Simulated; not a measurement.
# Band gap of InGa5As5P (zincblende [001] superlattice) from density functionals to GW, part 2 of 2

Wanted: a ladder of band gaps for InGa5As5P (zincblende [001] superlattice), from density functionals to G0W0.

Density functionals, hybrids and G0W0, plane waves, PAW. Known limits of the many-body steps: finite bands, screening cutoff and k mesh; no spin-orbit coupling in G0W0; d shells not analysed; large ε∞ on the G0W0 mesh.

So far. Step 4 (HSE06 on the 4×4×2 mesh): Over mesh and listed points the gap is 1.283 eV, direct, at k = Γ. HSE06 against PBEsol: 1.283 − 0.335 = +0.948 eV. The runs also differ in mesh (6×6×2 and 4×4×2), so how much of this comes from the functional alone is not known. The program's warnings for this run: metallic iterate. Step 5 (G0W0@PBEsol, 4×4×2 mesh, 1155 empty bands, screening to …): Over 11 of 18 irreducible mesh points the G0W0 gap is 1.046 eV, direct, at k = Γ.

In doubt: masses and optical values from hybrid runs of this build are listed as unsure (step 6), which bears on the screening that GW takes from such a start.

### 6. G0W0@HSE06, 4×4×2 mesh, 537 empty bands, screening to 90 eV, PAW set soft_1 files

This step: G0W0 on HSE06, plane waves, PAW; PAW set soft_1.

input.yaml reads:

```yaml
crystal:
  lattice:
    - [4.0297510915, 0.0, 0.0]
    - [0.0, 4.0230831466, 0.0]
    - [0.0, 0.0, 17.0896678541]
  atoms:
    - { symbol: In, position: [0.0, 0.0, 0.051311497] }
    - { symbol: P, position: [0.5, 0.0, 0.1408201969] }
    - { symbol: Ga, position: [0.5, 0.5, 0.2165492488] }
    - { symbol: As, position: [0.0, 0.5, 0.2986497971] }
    - { symbol: Ga, position: [0.0, 0.0, 0.3808264573] }
    - { symbol: As, position: [0.5, 0.0, 0.4629574688] }
    - { symbol: Ga, position: [0.5, 0.5, 0.5452768029] }
    - { symbol: As, position: [0.0, 0.5, 0.6273725276] }
    - { symbol: Ga, position: [0.0, 0.0, 0.7097326253] }
    - { symbol: As, position: [0.5, 0.0, 0.7918639746] }
    - { symbol: Ga, position: [0.5, 0.5, 0.8743633287] }
    - { symbol: As, position: [0.0, 0.5, 0.9555952554] }
kpoints:
  mp_grid: { grid: [4, 4, 2] }
hamiltonian:
  xc: hse06
  pseudopotentials: { kind: paw, paw: { folder: soft_1 } }
scf:
  occupations: { method: fixed }
gw:
  n_empty_bands: 537
  ecut_chi: 90
  qp_bands: [v4, c4]
  qp_kpoints: band_edges
  screening: { model: contour_deformation }
```

Run with:

```
dft run input.yaml --threads 3 --pin off --max-ram 92160MiB --backend cuda --events-out ev --progress --plain --runs-dir out --devices 1 --max-vram 13GiB
```

Numbers of over 12 decimals in the logs are rounded to 6 here.

The program printed:

```text
GPUs: using 1 of 1 available (devices: 1).
[...]
GPU FFT provider: cuFFT
GPU libraries: cuBLAS 13.8.2, cuFFT 12.4.0, cuSOLVER 12.3.4
Crystal: 12 atoms, lattice volume = 277.058 Å³
Basis set: ecut = 420 eV, 5449 PW (Γ)
Bands: 95, of which v1, the nominal top of the filled ones, is band 79 counted from 1 (78 counted from 0)
Symmetry: 4 space group operations
[...]
k-points: 18 of 32
[...]
0    82      9.5504    -7.1881    -3.6314   -10.7707  0.8014     9.5015     9.5015  root
     0    83      9.6503    -7.1255    -3.6377   -10.7117  0.8017     9.5988     9.5988  root
[...]
17    80      9.7792    -6.8416    -3.5775   -10.3257  0.8039     9.6859     9.6858  root
    17    81      9.9802    -6.7187    -3.6099   -10.2131  0.8038     9.8649     9.8647  root
    17    82     10.0162    -6.7711    -3.6200   -10.2759  0.8038     9.9012     9.9010  root
    17    83     10.0928    -6.6350    -3.6387   -10.1467  0.8034     9.9660     9.9657  root
[key lines of the parts left out:]
Free energy (F): -49566.331111 eV
Fermi energy:    7.398823 eV
```

The job ended after 3.5 min (1 × NVIDIA H100 80GB HBM3 (shared by 6 runs) with 3 threads of AMD EPYC 7R13 (Zen 3), shared host; peak memory 4.4 GiB).

Numbers from this step:

* bands summed: 616
* RPA ε∞ on this mesh (eigenvalues): 10.69, 12.92, 13.19
* plane waves in the screening matrix: 527
* G0W0 gap over the corrected points: 1.601 eV
* k of the valence top: 0, 0, 0
* k of the conduction bottom: 0, 0, 0
* starting gap on the mesh: 1.283 eV
* Z at the valence top: 0.7889
* Z at the conduction bottom: 0.8013
* least direct G0W0 gap over the corrected points: 1.601 eV

Over 11 of 18 irreducible mesh points the G0W0 gap is 1.601 eV, direct, at k = Γ. The HSE06 gap of this run on the mesh is 1.283 eV. The two states that bound the G0W0 gap lie that far apart at the start, so the correction of the gap is 1.601 − 1.283 = +0.318 eV. G0W0@HSE06 against G0W0@PBEsol with 1234 bands: 1.601 − 1.046 = +0.555 eV. The runs also differ in empty bands (1155 and 537) and screening cutoff (eV) (150.0 and 90), so how much of this comes from the start alone is not known. The program's warnings for this run: metallic iterate.

### 7. The ladder

Each gap is the least one over the points named; times are wall times on shared hosts, not benchmarks. A G0W0 time includes the run's own self-consistent start. Runs with listed points see these and the mesh alone, so an edge that moves elsewhere is missed. Rows marked * are further runs, not shown as steps, whose inputs differ from the G0W0 step on the same start in the columns given; solver thresholds can differ too. Rows marked ? have an edge level that the program doubts.

```csv
level,mesh,"files, cutoff","bands summed, screening",points,gap (eV),valence top,conduction bottom,least direct gap (eV),time
PBEsol,6×6×2,"soft_1 PAW, 420 eV",-,mesh and path,0.335,Γ,Γ,0.335,21 s
PBEsol+SOC,6×6×2,"soft_1 PAW, 420 eV",-,mesh and listed points,0.260,Γ,Γ,0.260,19 s
HSE06,4×4×2,"soft_1 PAW, 420 eV",-,mesh and listed points,1.283,Γ,Γ,1.283,87 s
G0W0@PBEsol*?,4×4×2,"soft_1 PAW, 420 eV","371, 60 eV",11 of 18 irreducible mesh points,1.084,Γ,Γ,1.084,62 s
G0W0@PBEsol,4×4×2,"soft_1 PAW, 420 eV","1234, 150 eV",11 of 18 irreducible mesh points,1.046,Γ,Γ,1.046,3.6 min
G0W0@HSE06,4×4×2,"soft_1 PAW, 420 eV","616, 90 eV",11 of 18 irreducible mesh points,1.601,Γ,Γ,1.601,3.5 min
```

### 8. Summary of results

```yaml
pbesol_over_mesh_and_path: 0.335 eV
pbesol_soc_over_mesh_and_listed_points: 0.260 eV
hse06_over_mesh_and_listed_points: 1.283 eV
g0w0_pbesol_1234_bands_4x4x2_over_11_of_18_irreducible_mesh_points: 1.046 eV
g0w0_hse06_over_11_of_18_irreducible_mesh_points: 1.601 eV
known_limits: finite bands, screening cutoff and k mesh; no spin-orbit coupling in G0W0; d shells not analysed; large ε∞ on the G0W0 mesh
```

What this shows: The rows run from 0.260 eV (PBEsol+SOC) to 1.601 eV (G0W0@HSE06). They differ in mesh, bands and screening cutoff of G0W0 and the points over which the gap was sought as well as in level, so only pairs that share these are like for like. PBEsol+SOC against PBEsol: 0.260 − 0.335 = −0.075 eV, with the same mesh, set of files (read in its fully relativistic form for the spin-orbit run) and cutoff, and both edges at the same k points. The spin-orbit run sees mesh and listed points alone, so its gap is an upper bound: the coupling can move an edge off these points, the more so as this crystal has no centre of inversion, and the change over the zone, its sign included where it is small, is not known. G0W0@PBEsol (1234 bands, 4×4×2) moves the gap of its own start on the mesh by 1.046 − 0.328 = +0.718 eV, between the same two levels. Both edges that PBEsol shows over mesh and path lie at k points where levels were corrected. Levels at other points were not corrected, so a lower G0W0 gap elsewhere in the zone is not ruled out. G0W0@HSE06 moves the gap of its own start on the mesh by 1.601 − 1.283 = +0.318 eV, between the same two levels. Both edges that HSE06 shows over mesh and listed points lie at k points where levels were corrected. Levels at other points were not corrected, so a lower G0W0 gap elsewhere in the zone is not ruled out. What spin-orbit coupling does to the G0W0 levels was not computed, so no sum with the G0W0 gap is formed. For G0W0@PBEsol: from 371 bands and 60 eV to 1234 bands and 150 eV the gap moves by 1.046 − 1.084 = −0.038 eV; bands and screening cutoff rise together, so their parts are not told apart. Two runs can't test a law of convergence, so the limit is not known. The other G0W0 rows are shown at one basis each (616 bands), so their distance from the limit is not known here. For G0W0@HSE06: the program's warnings for this run: metallic iterate. The G0W0 runs are scalar-relativistic. One-shot GW is known to converge slowly in bands for compounds with shallow d shells. The cell holds Ga and In; the filling of the d shell and its place against the gap were not analysed here. The largest eigenvalue of the RPA ε∞ is large: 137 in G0W0@PBEsol (4×4×2, 1234 bands) and 137 in G0W0@PBEsol (4×4×2, 371 bands). A coarse mesh can overstate it where a direct gap is narrow; the runs shown don't test that. No pair of G0W0 runs that differ in the mesh alone is shown (4×4×2 is a supercell whose nearest images lie 16 Å apart), so the error from the mesh is not known here. G0W0 is shown with one set of atomic data (soft_1 PAW), so the error from the files is not known here.

[Paths, hosts, dates, memory and timing lines, banners, echoed tables and standing remarks are left out of the program output.]

[Logs are printed without paths, hosts, clocks, repeated set-up lines and the standing remarks that a program may print on its own settings, such as how far it seeks lower states.]

[Runs of the session that timed out or met a known fault of the program may be left out.]

[Cells called generated may have been cut or substituted from an entry of the Crystallography Open Database or the Materials Project.]

[Hosts, paths, dates, database ids (printed as entryN), source tags and the programs' standing remarks are cut or masked in the printed files.]

[Where an RPA ε∞ is given, it is that of the G0W0 mesh and is not shown converged in it. Names of k-points follow the symmetry that the program found, which can be lower than the space group named. Band edges on a path are those of the sampled points; other points can move an edge, and change direct to indirect where valleys lie close.]

[Hybrid gaps are those of their k-mesh and are not shown converged in it.]
